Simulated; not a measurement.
# 2H-TiI2 monolayer in a perpendicular field, part 2 of 2

What dipole does a perpendicular field induce in the 2H-TiI2 monolayer, and does the gap follow? A positive field points along +c.

Plane-wave DFT, PBE-D3(BJ), built-in PAW.

So far. Step 2 (Relaxation): The lattice constant a goes from 3.865 to 3.702 Å.

## Step 3: Single point, field 0

A sawtooth potential applies the field, turning back in the middle of the vacuum. With the dipole correction the typed value is the field outside the slab. The induced dipole is small, so the SCF threshold is tight.

The cell differs from the one that the last finished run ended in (c 38.598 → 21.619 Å).

input.yaml

```yaml
crystal:
  lattice:
    - [3.7018980481, 0.0, 0.0]
    - [-1.850949024, 3.2059377518, 0.0]
    - [0.0, 0.0, 21.6188262424]
  atoms:
    - { symbol: I, position: [0.3333333333, 0.6666666667, 0.4163038224] }
    - { symbol: Ti, position: [0.0, 0.0, 0.5] }
    - { symbol: I, position: [0.3333333333, 0.6666666667, 0.5836961776] }
kpoints:
  mp_grid: { grid: [12, 12, 1] }
  band_path:
    path: [[0, 0, 0], [0.5, 0, 0], [0.33333333, 0.33333333, 0], [0, 0, 0]]
    npoints: 16
hamiltonian:
  xc: pbe
  dispersion: d3bj
scf:
  occupations: { method: fermi_dirac, width: 0.02585 }
  convergence: { dr2_threshold: 1.0e-10 }
efield:
  axis: 3
  dipole_correction: true
  ramp_position: 0.97
  ramp_width: 0.06
  amplitude: 0
output:
  dos: { projected: true, e_range: [-6, 5] }
  write_potential: true
  write_density: true
  volumetric_format: npy
  elf: true
```

On the command line:

```sh
$ dft run input.yaml --threads 2 --pin off --max-ram 3072MiB --backend cpu --events-out ev --progress --plain --runs-dir out
```

Numbers of over 12 decimals in the logs are rounded to 6 here.

Log:

```text
[...]
Crystal: 3 atoms, lattice volume = 256.573 Å³
Basis set: ecut = 420 eV, 5029 PW (Γ)
Bands: 28, of which v1, the nominal top of the filled ones, is band 23 counted from 1 (22 counted from 0)
Symmetry: 6 space group operations
k-points: 19 of 144 (time reversal used)
[...]
SCF iter   1: F=—  HF=-17528.458398 eV  |F-HF|=—  |Δ(HF+E_count)|=         —  Δρ=2.45e-3  dr2=3.91e-2  ethr=1.77e-3  p=0.000 e·Å  D=3.85e-14 V/Å  ΔV_dip=-0.00 eV  dr2_dipole=1.69e-9  V_vac-E_F(+/−)=3.54/3.54 eV  ⟨swp⟩=10.7  Hψ=2985  notcnv=0
efield: sawtooth ramp at fractional position 0.9700 (set: `efield.ramp_position`, or a place that a band, a saddle search or an elastic batch's reference lends), width 0.0600; the density the first Hamiltonian is built on has a dipole p = 0.000 e·Å; the dipole correction subtracts the counter field D = 3.85e-14 V/Å, which shifts the + side's vacuum level by -0.00 eV against the − side's; the planar-averaged density in the ramp window peaks in size at 4.2e-6 e/Å³
[...]
SCF iter   2: F=—  HF=-17528.456202 eV  |F-HF|=—  |Δ(HF+E_count)|=   2.20e-3  Δρ=1.92e-3  dr2=1.17e-2  ethr=8.50e-5  p=-0.000 e·Å  D=-9.32e-6 V/Å  ΔV_dip=0.00 eV  dr2_dipole=4.94e-9  V_vac-E_F(+/−)=3.30/3.30 eV  ⟨swp⟩=3.7  Hψ=984  notcnv=0  defer=3
[...]
SCF iter  10: F=-17528.456451 eV  HF=-17528.456451 eV  |F-HF|=2.55e-11  |Δ(HF+E_count)|=  9.57e-10  Δρ=1.54e-7  dr2=7.52e-11  ethr=1.00e-12  p=-0.000 e·Å  D=-2.43e-7 V/Å  ΔV_dip=0.00 eV  dr2_dipole=3.70e-12  V_vac-E_F(+/−)=3.29/3.29 eV  ⟨swp⟩=4.1  Hψ=1878  notcnv=0
SCF 1 converged in 10 iterations: F = -17528.456451 eV  dr2 = 7.52e-11
[...]
NSCF: frozen V_eff on 49 k-points
efield: sawtooth ramp at fractional position 0.9700 (kept from the solve that this one continues, or follows in the run), width 0.0600; the density the first Hamiltonian is built on has a dipole p = -0.000 e·Å; the dipole correction subtracts the counter field D = -2.43e-7 V/Å, which shifts the + side's vacuum level by +0.00 eV against the − side's; the planar-averaged density in the ramp window peaks in size at 1.0e-5 e/Å³
WARN: The output density's exchange-correlation potential varies sharply where the density is thin. Do not read a vacuum level from v_tot or v_xc, or from such a field of the output density. On a cell that repeats whose density bears no net charge and no dipole along the vacuum's axis use v_es (v_loc + v_h of the components); under efield.dipole_correction with no amplitude use v_es + v_field, which holds any externa [...]
SCF converged after 10 iterations
Free energy (F): -17528.456451 eV
[...]
Internal energy: -17528.456451 eV  (E = F + TS)
E sigma→0 (E₀):  -17528.456451 eV
Entropy (-TS):   -0.000000 eV (-0.000 meV/atom)
Fermi energy:    1.414690 eV
Dipole field:    D = 0.000002 V/Å  (p = 0.000003 e·Å, saw-weighted, corrected)
Work function:   Φ+ = 3.2912 eV   Φ− = 3.2912 eV
Levels:          The Fermi level and band energies are counted from a zero that moves with the ramp; work functions are not
[...]
--- Band table (eV; the first three rows and the last of 19) ---
  k-point 0: bands = [... 19 lower, -1.5159, -1.0132, -1.0132, 0.7887, 2.1106, 2.1106, 2.1818, 2.1818, ... 1 higher]
  k-point 1: bands = [... 19 lower, -1.5355, -1.3227, -1.1372, 0.7852, 2.0469, 2.0503, 2.1400, 2.2038, ... 1 higher]
  k-point 2: bands = [... 19 lower, -2.0497, -1.5957, -1.4356, 0.7163, 1.8825, 2.0440, 2.0660, 2.4118, ... 1 higher]
  k-point 18: bands = [... 19 lower, -3.7896, -3.7308, -2.1608, 1.0976, 1.8558, 2.2888, 2.6195, 3.1399, ... 1 higher]
```

Elapsed: 16 s, on 2 threads of Arm Neoverse V1, shared host; peak memory 0.55 GiB.

This step gave:

```yaml
dipole_along_the_normal: 2.89e-6 e·Å
gap_along_the_path: 0.6719 eV
smallest_direct_gap_along_the_path: 0.7582 eV
ionisation_energy_upper_face: 3.608 eV
electron_affinity_upper_face: 2.936 eV
gap_the_smaller_of_path_and_mesh: 0.6719 eV
```

Running mean over a fixed 2.7 Å (it still follows the layers) of the planar mean; the ramp of the sawtooth is left out. The electron's electrostatic potential energy less the Fermi level by z:

```tsv
z (Å)	electron's electrostatic potential energy less the Fermi level (eV)
3.0	3.29
3.5	3.29
4.0	3.29
4.5	3.29
5.0	3.29
5.5	3.27
6.0	3.22
6.5	3.00
7.0	2.11
7.5	0.684
8.0	-0.741
8.5	-2.27
9.0	-3.70
9.5	-5.21
10.0	-5.82
10.5	-5.91
11.0	-5.93
11.5	-5.86
12.0	-5.44
12.5	-4.09
13.0	-2.60
13.5	-1.11
14.0	0.358
14.5	1.78
15.0	2.88
15.5	3.19
16.0	3.27
16.5	3.29
17.0	3.29
17.5	3.29
18.0	3.29
18.5	3.29
```

The density of states has structure finer than the step of the table below, so its rows give means over 0.25 eV, whole bins alone (the curve runs from -6 to 1.94 eV). Peaks (eV: height): -5.280: 5.81, -4.070: 7.39, -3.820: 6.96, -3.600: 20.3, 0.670: 14.8, 0.890: 10.4, 1.440: 17.0.

The density of states by energy, zero at the Fermi level of the run, which the smearing sets inside the gap; means over each step:

```tsv
energy (eV)	density of states (states/eV a cell)
-5.75	2.97
-5.50	2.85
-5.25	3.93
-5.00	1.56
-4.75	1.61
-4.50	1.83
-4.25	2.29
-4.00	3.51
-3.75	4.66
-3.50	5.95
-3.25	3.03
-3.00	2.02
-2.75	0.821
-2.50	0.360
-2.25	0
-2.00	0
-1.75	0
-1.50	0
-1.25	0.307
-1.00	2.48
-0.75	3.80
-0.50	0.899
-0.25	0.0480
0.00	0
0.25	0.155
0.50	6.02
0.75	10.4
1.00	6.43
1.25	3.10
1.50	4.89
1.75	0.698
```

Projected DOS per atom over height of the atomic layer and energy from the Fermi level. Layers: I Ti I from below.

Ten even steps from '_' (0.0 states/eV) to '@' (8.6 states/eV), each cell a mean:
```
______
__--__
__==__
__@@__
__::__
______
______
__--__
__..__
______
______
______
______
______
..__..
--__--
..__..
..__..
______
..__..
..__..
..__..
```
Columns: height of the atomic layer (Å) from 9 to 12.6; rows upwards: energy from the Fermi level (eV) from -5.96 to 1.96.

Electronic bands along the path, in eV, zero at the Fermi level of the run, which the smearing sets inside the gap:

```tsv
point	band 20	band 21	band 22	band 23	band 24	band 25	band 26	band 27
Γ	-2.93	-2.43	-2.43	-0.63	0.70	0.70	0.77	0.77
halfway	-3.79	-3.19	-3.11	-0.88	0.48	0.63	0.78	1.20
M	-3.75	-3.62	-3.33	-1.20	0.80	0.90	1.35	1.46
halfway	-4.45	-4.42	-3.59	-0.72	0.67	1.01	1.06	1.56
K	-5.20	-5.15	-3.58	-0.32	0.44	0.87	1.20	1.73
halfway	-3.96	-3.60	-3.44	-0.80	0.36	0.72	0.75	1.38
Γ	-2.93	-2.43	-2.43	-0.63	0.70	0.70	0.77	0.77
```

Electrostatic potential energy in the ca plane at fractional y = 0.667, with atoms of I within 0.2 Å of it. With pseudopotentials it is smooth inside the atoms' cores, unlike the true potential.

Ten even steps from '0' (-18 eV) to '9' (5 eV), each cell a mean:
```
99999999999999999998888766788889999999999999
99999999999999999999988655688999999999999999
99999999999999999988888766788888999999999999
99999999999999999853357777775335899999999999
99999999999999998500004788740000589999999999
99999999999999997117711688612771279999999999
99999999999999997139930688604993179999999999
99999999999999997206611688611660279999999999
99999999999999998510015788740001589999999999
99999999999999999864467777776446899999999999
```
Columns run along c (16.0 Å, from fractional 0.09 to 0.83 of the cell; values clipped at the 3rd and 97th percentile), rows up along a (3.7 Å). Atoms in or near the plane, at fractional coordinates: I at (0.42, 0.33), I at (0.58, 0.33).

ELF in the ca plane at fractional y = 0.667, with atoms of I within 0.2 Å of it. It is the smooth field of the valence electrons, not physical close to the nuclei.

Ten even steps from '0' (0.00) to '9' (0.81), each cell a mean:
```
00000000000000001234442111124443210000000000
00000000000000000011211011011211000000000000
00000000000000012355653111135655321000000000
00000000000000247888887311378888874200000000
00000000000002579986678622687668997520000000
00000000000013699863357622675336899631000000
00000000000013699853346622664335899631000000
00000000000013689863357622675337898631000000
00000000000002479987778522587778997420000000
00000000000000146888886311368888864100000000
```
Columns run along c (16.0 Å, from fractional 0.09 to 0.83 of the cell), rows up along a (3.7 Å). Atoms in or near the plane, at fractional coordinates: I at (0.42, 0.33), I at (0.58, 0.33).

Valence density in the ca plane at fractional y = 0.667, with atoms of I within 0.2 Å of it. It is the smooth field of the valence electrons, not physical close to the nuclei.

Values in units of 1e0 e/Å³, 6 rows by 16 columns, each cell a mean:
```
0.0 0.0 0.0 0.0 0.0 0.0 0.1 0.1 0.2 0.2 0.1 0.1 0.0 0.0 0.0 0.0
0.0 0.0 0.0 0.0 0.0 0.0 0.1 0.2 0.2 0.2 0.2 0.1 0.0 0.0 0.0 0.0
0.0 0.0 0.0 0.0 0.0 0.0 0.6 1.4 0.3 0.2 1.2 0.8 0.1 0.0 0.0 0.0
0.0 0.0 0.0 0.0 0.0 0.1 2.7 9.7 0.5 0.3 7.8 4.7 0.1 0.0 0.0 0.0
0.0 0.0 0.0 0.0 0.0 0.1 1.9 6.6 0.4 0.3 5.3 3.3 0.1 0.0 0.0 0.0
0.0 0.0 0.0 0.0 0.0 0.0 0.3 0.6 0.2 0.2 0.6 0.4 0.0 0.0 0.0 0.0
```
Columns run along c (16.0 Å, from fractional 0.09 to 0.83 of the cell), rows up along a (3.7 Å). Atoms in or near the plane, at fractional coordinates: I at (0.42, 0.33), I at (0.58, 0.33).

The gap is 0.67 eV, with the valence edge 3.61 eV and the conduction edge 2.94 eV under the upper vacuum level. Spin-orbit coupling, left out in this run, matters for the bands of elements this heavy.

## Step 4: Atoms held, field 0.1 V/Å

Changes to input.yaml since step 3:

```diff
@@ -25,5 +25,4 @@
   ramp_width: 0.06
-  amplitude: 0
+  amplitude: 0.1
 output:
-  dos: { projected: true, e_range: [-6, 5] }
   write_potential: true
@@ -31,2 +30 @@
   volumetric_format: npy
-  elf: true
```

Log:

```text
[...]
Crystal: 3 atoms, lattice volume = 256.573 Å³
Basis set: ecut = 420 eV, 5029 PW (Γ)
Bands: 28, of which v1, the nominal top of the filled ones, is band 23 counted from 1 (22 counted from 0)
Symmetry: 6 space group operations
k-points: 19 of 144 (time reversal used)
[...]
k-point 0: bands = [... 19 lower, -1.5168, -1.0136, -1.0136, 0.7880, 2.1098, 2.1098, 2.1813, 2.1813, ... 1 higher]
  k-point 1: bands = [... 19 lower, -1.5365, -1.3231, -1.1375, 0.7845, 2.0422, 2.0534, 2.1391, 2.2034, ... 1 higher]
  k-point 2: bands = [... 19 lower, -2.0501, -1.5972, -1.4353, 0.7157, 1.8813, 2.0435, 2.0653, 2.4112, ... 1 higher]
  k-point 18: bands = [... 19 lower, -3.7899, -3.7317, -2.1612, 1.0970, 1.8552, 2.2881, 2.6189, 3.1393, ... 1 higher]
[key lines of the parts left out:]
SCF converged after 12 iterations
Free energy (F): -17528.458400 eV
Fermi energy:    1.413899 eV
Dipole field:    D = 0.027497 V/Å  (p = 0.038988 e·Å, saw-weighted, corrected)
```

The job ended after 16 s (2 threads; peak memory 0.49 GiB; 31 s of CPU time).

The dipole is 0.0390 e·Å, and the gap 0.672 eV.

## Step 5: Single point, field -0.1 V/Å

Changes to input.yaml since step 4:

```diff
@@ -25,3 +25,3 @@
   ramp_width: 0.06
-  amplitude: 0.1
+  amplitude: -0.1
 output:
```

Log:

```text
[...]
Crystal: 3 atoms, lattice volume = 256.573 Å³
Basis set: ecut = 420 eV, 5029 PW (Γ)
Bands: 28, of which v1, the nominal top of the filled ones, is band 23 counted from 1 (22 counted from 0)
Symmetry: 6 space group operations
k-points: 19 of 144 (time reversal used)
[...]
k-point 0: bands = [... 19 lower, -1.5168, -1.0136, -1.0136, 0.7880, 2.1098, 2.1098, 2.1813, 2.1813, ... 1 higher]
  k-point 1: bands = [... 19 lower, -1.5365, -1.3231, -1.1375, 0.7845, 2.0422, 2.0534, 2.1391, 2.2034, ... 1 higher]
  k-point 2: bands = [... 19 lower, -2.0501, -1.5972, -1.4353, 0.7157, 1.8813, 2.0435, 2.0653, 2.4112, ... 1 higher]
  k-point 18: bands = [... 19 lower, -3.7899, -3.7317, -2.1612, 1.0970, 1.8552, 2.2881, 2.6189, 3.1393, ... 1 higher]
[key lines of the parts left out:]
SCF converged after 12 iterations
Free energy (F): -17528.458400 eV
Fermi energy:    1.413899 eV
Dipole field:    D = -0.027497 V/Å  (p = -0.038988 e·Å, saw-weighted, corrected)
```

Run time: 16 s. Hardware: 2 threads; peak memory 0.49 GiB; 31 s of CPU time.

The dipole is -0.0390 e·Å, and the gap 0.672 eV.

## Step 6: Response, atoms held

This step: plane-wave DFT, PBE-D3(BJ), built-in PAW; response to a field along the normal, atoms held.

The dipoles give the slope, and the difference of two potentials shows where the field is screened.

This step gave:

```yaml
equivalent_conductor_thickness_p_eps_0ae: 5.944 Å
distance_between_the_outer_atoms: 3.619 Å
```

Dipole of the cell against applied field:

```tsv
applied field (V/Å)	dipole of the cell (e·Å)
-0.1000	-0.0390
0.0000	2.9e-6
0.1000	0.0390
```

Local field over the applied field, running mean. From the potentials at -0.1 and 0.1 V/Å; running mean over 2.5 Å. The local field over applied field by z:

```tsv
z (Å)	local field over applied field
4.5	0.997
5.0	0.992
5.5	0.980
6.0	0.948
6.5	0.877
7.0	0.749
7.5	0.586
8.0	0.409
8.5	0.243
9.0	0.129
9.5	0.0849
10.0	0.0823
10.5	0.0889
11.0	0.0894
11.5	0.0840
12.0	0.0822
12.5	0.112
13.0	0.210
13.5	0.367
14.0	0.544
14.5	0.712
15.0	0.851
15.5	0.935
16.0	0.974
16.5	0.990
17.0	0.996
17.5	0.999
```

Electrons, planar mean, per unit field. The induced electron density by z:

```tsv
z (Å)	induced electron density (e/Å³ per V/Å)
4.5	1.3e-5
5.0	3.5e-5
5.5	9.5e-5
6.0	2.5e-4
6.5	6.4e-4
7.0	0.00152
7.5	0.00294
8.0	0.00318
8.5	0.00116
9.0	9.6e-4
9.5	1.2e-4
10.0	-0.00122
10.5	-2.7e-4
11.0	7.4e-5
11.5	0.00124
12.0	1.2e-4
12.5	-6.1e-4
13.0	-0.00115
13.5	-0.00277
14.0	-0.00322
14.5	-0.00183
15.0	-7.9e-4
15.5	-3.2e-4
16.0	-1.2e-4
16.5	-4.5e-5
17.0	-1.6e-5
17.5	-6.2e-6
```

The smaller of the gaps on the path and on the k-mesh, counted as 0 under 0.03 eV. The gap stays at 0.672 eV for applied field from -0.1 to 0.1 V/Å.

By hand: between -0.1 and 0.1 V/Å the dipole changes by 0.07798 e·Å, a slope of 0.3899 e·Å²/V. A perfect conductor of thickness t has p = ε₀AEt, so t = 180.95 × 0.3899 / 11.868 = 5.94 Å (e/ε₀ = 180.95 V·Å, A in Å²).

The induced dipole is that of a conductor 5.94 Å thick.

## Step 7: Results

```yaml
gap_without_field: 0.672 eV
ionisation_energy_upper_face: 3.61 eV
electron_affinity_upper_face: 2.94 eV
equivalent_conductor_thickness_atoms_held: 5.94 Å
```

The induced dipole equals that of a perfect conductor 5.94 Å thick, while the outer atoms lie 3.62 Å apart; an out-of-plane ε follows only once a thickness t is chosen, by 1 − 1/ε = 5.94 Å / t. The gap stays within 0.01 eV of 0.67 eV over the fields run, up to 0.1 V/Å in size. Semilocal functionals give gaps that are too small, and excitons are not included. Spin-orbit coupling is left out, which matters for the bands of elements this heavy.

[Logs are printed without paths, hosts, clocks, repeated set-up lines and the standing remarks that a program may print on its own settings, such as how far it seeks lower states.]

[Hosts, paths, dates, database ids (printed as entryN), source tags and the programs' standing remarks are cut or masked in the printed files.]

[Maps of the electrostatic potential energy from the program leave out the sawtooth potential of an applied field or a dipole correction, so their vacuum need not be flat; planar profiles and work functions include it.]

[The density of states shown here was stored with 400 of the rows of the run's finer table, so its peaks can read low, often by over a quarter, or be missed, and its means over a window can be off by a tenth or more.]
